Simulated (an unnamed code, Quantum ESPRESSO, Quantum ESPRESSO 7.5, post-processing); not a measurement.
# Charging honeycomb AlAs, 2 layers, AB stacking

How does the Fermi level of honeycomb AlAs, 2 layers, AB stacking move as charge is added against a counter-electrode?

Main program and level: Quantum ESPRESSO 7.5; plane-wave DFT, LDA, GBRV ultrasoft pseudopotentials (geometry by the unnamed code with PAW datasets; geometry under PBE-D3(BJ)).

Report form: the programs' logs are mostly left out.

## 1. The structure

The cell holds 4 atoms: 2 As and 2 Al. Its edges and angles: a = 4.070 Å, b = 4.070 Å, c = 20.300 Å, α = 90.0°, β = 90.0°, γ = 120.0°. It derives from AlAs. Vacuum lies along c.

This sheet is a model structure: its symmetry is held, and its stability is not tested here.

## 2. Geometry from the unnamed code

A relaxation in the unnamed code fixes the structure of this slab for the runs on it.

input.yaml reads:

```yaml
crystal:
  lattice:
    - [4.07, 0.0, 0.0]
    - [-2.035, 3.5247233934, 0.0]
    - [0.0, 0.0, 20.3]
  atoms:
    - { symbol: As, position: [0.6666666667, 0.3333333333, 0.39408867] }
    - { symbol: Al, position: [0.3333333333, 0.6666666667, 0.4187192118] }
    - { symbol: As, position: [0.0, 0.0, 0.5812807882] }
    - { symbol: Al, position: [0.6666666667, 0.3333333333, 0.60591133] }
kpoints:
  mp_grid: { grid: [12, 12, 1] }
hamiltonian:
  xc: pbe
  dispersion: d3bj
scf:
  occupations: { method: fermi_dirac, width: 0.05 }
  convergence: { dr2_threshold: 1.0e-08 }
efield:
  axis: 3
  dipole_correction: true
  ramp_position: 0.97
  ramp_width: 0.04
relax:
  f_tol: 0.01
  cell: { fix: [c, alpha, beta] }
output:
  write_potential: true
  write_density: true
  volumetric_format: npy
```

The run is started by

```
> dft run input.yaml --threads 4 --pin off --max-ram 8192MiB --backend cpu --events-out ev --progress --plain --runs-dir out
```

Wall time 38 s (4 threads of Arm Neoverse V1, shared host); peak memory 0.69 GiB; 2.4 min of CPU time.

Step by step:

```
step  energy less that of the first step (eV)  largest force component (eV/Å)  pressure (GPa)  volume (Å³)
   1                                   0.0000                          0.1893           -0.64       291.22
   2                                  -0.0419                          0.1070           -0.10       286.87
   3                                  -0.0455                          0.0456            0.07       284.93
   4                                  -0.0473                          0.0797            0.06       286.82
   5                                  -0.0524                          0.0655            0.03       287.99
   6                                  -0.0760                          0.2437           -0.08       290.29
   7                                  -0.1990                          0.6204           -0.34       292.41
   8                                  -0.3954                          0.6189           -0.62       292.09
   9                                  -0.5703                          0.5996           -0.71       287.12
  10                                  -0.7172                          0.2480           -0.29       279.68
  11                                  -0.6772                          0.7841            0.30       274.10
  12                                  -0.7217                          0.4589           -0.06       272.77
  13                                  -0.7400                          0.0364           -0.01       275.30
  14                                  -0.7401                          0.0017            0.00       275.33
 15*                                  -0.7394                          0.0019           -0.01       275.33
```

Relaxation steps marked * repeat the geometry before them on a plane-wave basis chosen anew for their cell, so energy and pressure can jump there. Relaxation step 11 was tried and not accepted.

```csv
cell as run,before,after,change
a (Å),4.070,3.957,-2.8 %
b (Å),4.070,3.957,-2.8 %
```

The atoms that moved most (Å, along periodic axes as changes of fractional coordinates times the final cell, across vacuum about the mean position):

```csv
atom,dx,dy,dz,length
Al4,0.000,0.000,-1.221,1.221
Al2,0.000,0.000,0.712,0.712
As1,0.000,0.000,0.355,0.355
As3,0.000,0.000,0.155,0.155
```

Final coordinates:

```xyz
4
Lattice="3.9574 0.0000 0.0000 -1.9787 3.4272 0.0000 0.0000 0.0000 20.3000" Properties=species:S:1:pos:R:3
As    1.9787    1.1424    8.3547
Al    0.0000    2.2848    9.2116
As    0.0000    0.0000   11.9548
Al    1.9787    1.1424   11.0789
```

This step gave:

| Item | Value |
| --- | --- |
| free energy | -10788.7529 eV |
| energy at zero smearing | -10788.7528 eV |
| Fermi energy | -1.244 eV |
| gap by band count | 0.5332 eV |
| symmetry operations | 6 |
| dipole along the normal | -0.04309 e·Å |
| vacuum level at the upper face over a Fermi level inside the gap | 5.408 eV |
| vacuum level at the lower face over a Fermi level inside the gap | 4.833 eV |

## 3. SCF with pw.x: charge -0.043 e

ESM with bc3 puts vacuum below and a metal electrode at the cell's upper end, z = c/2, which holds the counter charge and sets the zero of potential. tot_charge counts missing electrons, so a negative value adds electrons. The energies and forces that the log prints for charged cells are not used here.

Level of this step: plane-wave DFT, LDA, GBRV ultrasoft pseudopotentials (Quantum ESPRESSO 7.5).

q0.in reads:

```
&control
  prefix = 'q0'
  outdir = './out'
  pseudo_dir = './pseudo'
  calculation = 'scf'
  tprnfor = .true.
/
&system
  ibrav = 0
  nat = 4
  ntyp = 2
  ecutwfc = 40
  ecutrho = 200
  occupations = 'smearing'
  smearing = 'fd'
  degauss = 0.004
  assume_isolated = 'esm'
  esm_bc = 'bc3'
  tot_charge = -0.043
/
&electrons
  conv_thr = 1e-08
  mixing_beta = 0.4
  electron_maxstep = 120
  mixing_mode = 'local-TF'
/
ATOMIC_SPECIES
  As  74.9216  as_lda_v1.uspp.F.UPF
  Al  26.9815  al_lda_v1.uspp.F.UPF
CELL_PARAMETERS angstrom
  3.95739835528000 -0.00000000000000 0.00000000000000
  -1.97869917764000 3.42720750856724 -0.00000000000000
  0.00000000000000 -0.00000000000000 20.30000000000000
ATOMIC_POSITIONS crystal
  As  0.666666666667 0.333333333333 -0.039410591438
  Al  0.333333333333 0.666666666667 0.002800625899
  As  0.000000000000 -0.000000000000 0.137932758925
  Al  0.666666666667 0.333333333333 0.094787861491
K_POINTS automatic
  18 18 1 0 0 0
```

The run is started by

```
> OMP_NUM_THREADS=1 mpirun -n 4 pw.x -nk 4 -in q0.in > q0.out
```

This step gave:

```
Fermi energy                                                   : -1.919 eV
vacuum line at the lower end of the cell, over the Fermi level : 4.810 eV
slope of the potential above                                   : -0.5725 eV/Å
vacuum line at the upper end of the cell, over the Fermi level : 1.919 eV
```

Electrostatic potential energy of an electron; zero at the Fermi level. Table of potential energy, planar mean by z:

z (Å), potential energy, planar mean (eV) and a bar from the least value:
```
    -10.0        4.8 ################
     -9.5        4.8 ################
     -9.0        4.8 ################
     -8.5        4.8 ################
     -8.0        4.8 ################
     -7.5        4.8 ################
     -7.0        4.8 ################
     -6.5        4.8 ################
     -6.0        4.8 ################
     -5.5        4.8 ################
     -5.0        4.8 ################
     -4.5        4.8 ################
     -4.0        4.8 ################
     -3.5        4.8 ################
     -3.0        4.7 ################
     -2.5        4.5 ###############
     -2.0        3.5 ##############
     -1.5        0.3 ##########
     -1.0       16.6 ##############################
     -0.5        8.6 ####################
      0.0       -8.7 
      0.5       -4.1 #####
      1.0       -1.0 #########
      1.5       -4.0 #####
      2.0       -8.2 #
      2.5        9.2 #####################
      3.0       17.0 ##############################
      3.5        0.6 ###########
      4.0        3.9 ###############
      4.5        4.7 ################
      5.0        4.8 ################
      5.5        4.6 ###############
      6.0        4.3 ###############
      6.5        4.0 ###############
      7.0        3.7 ##############
      7.5        3.4 ##############
      8.0        3.2 ##############
      8.5        2.9 #############
      9.0        2.6 #############
      9.5        2.3 #############
     10.0        2.0 ############
```

The run needed 27 iterations to bring the estimated error under 1e-08 Ry.

Inside the slab this potential holds the local part of the pseudopotentials, which can be repulsive at the nuclei; only its value in the vacuum has a meaning of its own.

Gauss's law asks for a slope of 180.95 q/A = -0.574 eV/Å in the gap; the run gives -0.572.

## 4. SCF with pw.x: charge -0.0215 e

The charge is stepped; where the run before has converged, its density is the start.

q1.in, as its differences from the input of step 3:

```diff
@@ -1,3 +1,3 @@
 &control
-  prefix = 'q0'
+  prefix = 'q1'
   outdir = './out'
@@ -18,3 +18,3 @@
   esm_bc = 'bc3'
-  tot_charge = -0.043
+  tot_charge = -0.0215
 /
@@ -25,2 +25,3 @@
   mixing_mode = 'local-TF'
+  startingpot = 'file'
 /
```

The run is started by

```
> cp -r out/q0.save out/q1.save
> OMP_NUM_THREADS=1 mpirun -n 4 pw.x -nk 4 -in q1.in > q1.out
```

Read from the output:

```
Fermi energy                                                   : -3.701 eV
vacuum line at the lower end of the cell, over the Fermi level : 4.863 eV
slope of the potential above                                   : -0.2863 eV/Å
vacuum line at the upper end of the cell, over the Fermi level : 3.701 eV
```

The electrode's potential over the Fermi level goes from 1.919 to 3.701 eV, the far face's from 4.810 to 4.863 eV.

## 5. Ground state

q2.in, as its differences from the input of step 4:

```diff
@@ -1,3 +1,3 @@
 &control
-  prefix = 'q1'
+  prefix = 'q2'
   outdir = './out'
@@ -18,3 +18,3 @@
   esm_bc = 'bc3'
-  tot_charge = -0.0215
+  tot_charge = 0.0
 /
```

The run is started by

```
> cp -r out/q1.save out/q2.save
> OMP_NUM_THREADS=1 mpirun -n 4 pw.x -nk 4 -in q2.in > q2.out
```

Read from the output:

* Fermi energy: -5.660 eV
* vacuum line at the lower end of the cell, over the Fermi level: 5.077 eV
* slope of the potential above: -9.13e-5 eV/Å
* vacuum line at the upper end of the cell, over the Fermi level: 5.660 eV

The run needed 22 iterations to bring the estimated error under 1e-08 Ry.

The electrode's potential over the Fermi level goes from 3.701 to 5.660 eV, the far face's from 4.863 to 5.077 eV. The neutral sheet has a gap, in which the smearing places the Fermi level.

## 6. Self-consistent run: charge 0.0215 e

q3.in, as its differences from the input of step 5:

```diff
@@ -1,3 +1,3 @@
 &control
-  prefix = 'q2'
+  prefix = 'q3'
   outdir = './out'
@@ -18,3 +18,3 @@
   esm_bc = 'bc3'
-  tot_charge = 0.0
+  tot_charge = 0.0215
 /
```

The run is started by

```
> cp -r out/q2.save out/q3.save
> OMP_NUM_THREADS=1 mpirun -n 4 pw.x -nk 4 -in q3.in > q3.out
```

Numbers from this step:

- Fermi energy: -7.652 eV
- vacuum line at the lower end of the cell, over the Fermi level: 5.317 eV
- slope of the potential above: 0.2861 eV/Å
- vacuum line at the upper end of the cell, over the Fermi level: 7.652 eV

The electrode's potential over the Fermi level goes from 5.660 to 7.652 eV, the far face's from 5.077 to 5.317 eV. The neutral sheet has a gap, in which the smearing places the Fermi level.

## 7. SCF with pw.x: charge 0.043 e

q4.in, as its differences from the input of step 6:

```diff
@@ -1,3 +1,3 @@
 &control
-  prefix = 'q3'
+  prefix = 'q4'
   outdir = './out'
@@ -18,3 +18,3 @@
   esm_bc = 'bc3'
-  tot_charge = 0.0215
+  tot_charge = 0.043
 /
```

The run is started by

```
> cp -r out/q3.save out/q4.save
> OMP_NUM_THREADS=1 mpirun -n 4 pw.x -nk 4 -in q4.in > q4.out
```

Numbers from this step:

```
Fermi energy                                                   : -9.492 eV
vacuum line at the lower end of the cell, over the Fermi level : 5.390 eV
slope of the potential above                                   : 0.5723 eV/Å
vacuum line at the upper end of the cell, over the Fermi level : 9.491 eV
```

The electrode's potential over the Fermi level goes from 7.652 to 9.491 eV, the far face's from 5.317 to 5.390 eV.

## 8. Ground state: charge 0.0861 e

q5.in, as its differences from the input of step 7:

```diff
@@ -1,3 +1,3 @@
 &control
-  prefix = 'q4'
+  prefix = 'q5'
   outdir = './out'
@@ -18,3 +18,3 @@
   esm_bc = 'bc3'
-  tot_charge = 0.043
+  tot_charge = 0.0861
 /
```

The run is started by

```
> cp -r out/q4.save out/q5.save
> OMP_NUM_THREADS=1 mpirun -n 4 pw.x -nk 4 -in q5.in > q5.out
```

Numbers from this step:

```
Fermi energy                                                   : -13.15 eV
vacuum line at the lower end of the cell, over the Fermi level : 5.477 eV
slope of the potential above                                   : 1.146 eV/Å
vacuum line at the upper end of the cell, over the Fermi level : 13.15 eV
```

The electrode's potential over the Fermi level goes from 9.491 to 13.149 eV, the far face's from 5.390 to 5.477 eV.

Gauss's law asks for a slope of 180.95 q/A = 1.149 eV/Å in the gap; the run gives 1.146.

Each curve counts from the Fermi level of its own run.

The potential energy (potential at -0.043 e) oscillates, so the rows of the table below give means over windows of 1.81 Å about each position, cut where the curve ends. Its maxima inside the range that stand out by 2 % of the span (Å: eV): -0.8: 19.8, 1.0: -1.03, 2.8: 20.5, 4.7: 4.80. Its minima: -1.5: 0.108, -0.1: -8.86, 2.0: -8.34, 3.5: 0.557.

The runs together. Table of potential energy by z; means over each step:

```
z (Å)  potential at -0.043 e (eV)  potential at -0.0215 e (eV)  potential at 0 e (eV)  potential at 0.0215 e (eV)  potential at 0.043 e (eV)  potential at 0.0861 e (eV)
-9.25                        4.81                         4.86                   5.08                        5.32                       5.39                        5.48
-7.44                        4.81                         4.86                   5.08                        5.32                       5.39                        5.48
-5.62                        4.81                         4.86                   5.08                        5.32                       5.39                        5.48
-3.81                        4.79                         4.84                   5.06                        5.30                       5.37                        5.46
-2.00                        3.82                         3.87                   4.08                        4.32                       4.39                        4.48
-0.19                        2.27                         2.31                   2.51                        2.74                       2.81                        2.89
 1.62                       -3.23                        -3.18                  -2.98                       -2.76                      -2.70                       -2.64
 3.43                        8.09                         8.18                   8.43                        8.68                       8.78                        8.92
 5.24                        4.60                         4.99                   5.55                        6.15                       6.59                        7.44
 7.05                        3.70                         4.59                   5.66                        6.76                       7.71                        9.58
 8.86                        2.66                         4.07                   5.66                        7.28                       8.75                        11.7
```

## 9. Potential against charge, and the capacitance

Table of electrode's potential less the Fermi level by charge of the slab:

| charge of the slab (1e13 e/cm²) | electrode's potential less the Fermi level (eV) |
| --- | --- |
| -3.17 | 1.92 |
| -1.59 | 3.70 |
| 0.00 | 5.66 |
| 1.59 | 7.65 |
| 3.17 | 9.49 |
| 6.35 | 13.1 |

Slopes between neighbouring charges; a slope that includes zero charge spans the gap. Differential capacitance against charge of the slab:

```csv
charge of the slab (1e13 e/cm²),differential capacitance (μF/cm²)
-2.38,1.43
-0.79,1.30
0.79,1.28
2.38,1.38
4.76,1.39
```

(Continued in part 2 of 2.)

[Logs are printed without paths, hosts, clocks, repeated set-up lines and the standing remarks that a program may print on its own settings, such as how far it seeks lower states.]

[Hosts, paths, dates, database ids (printed as entryN), source tags and the programs' standing remarks are cut or masked in the printed files.]

[Maps of the electrostatic potential energy from the unnamed code leave out the sawtooth potential of an applied field or a dipole correction, so their vacuum need not be flat; planar profiles and work functions include it.]
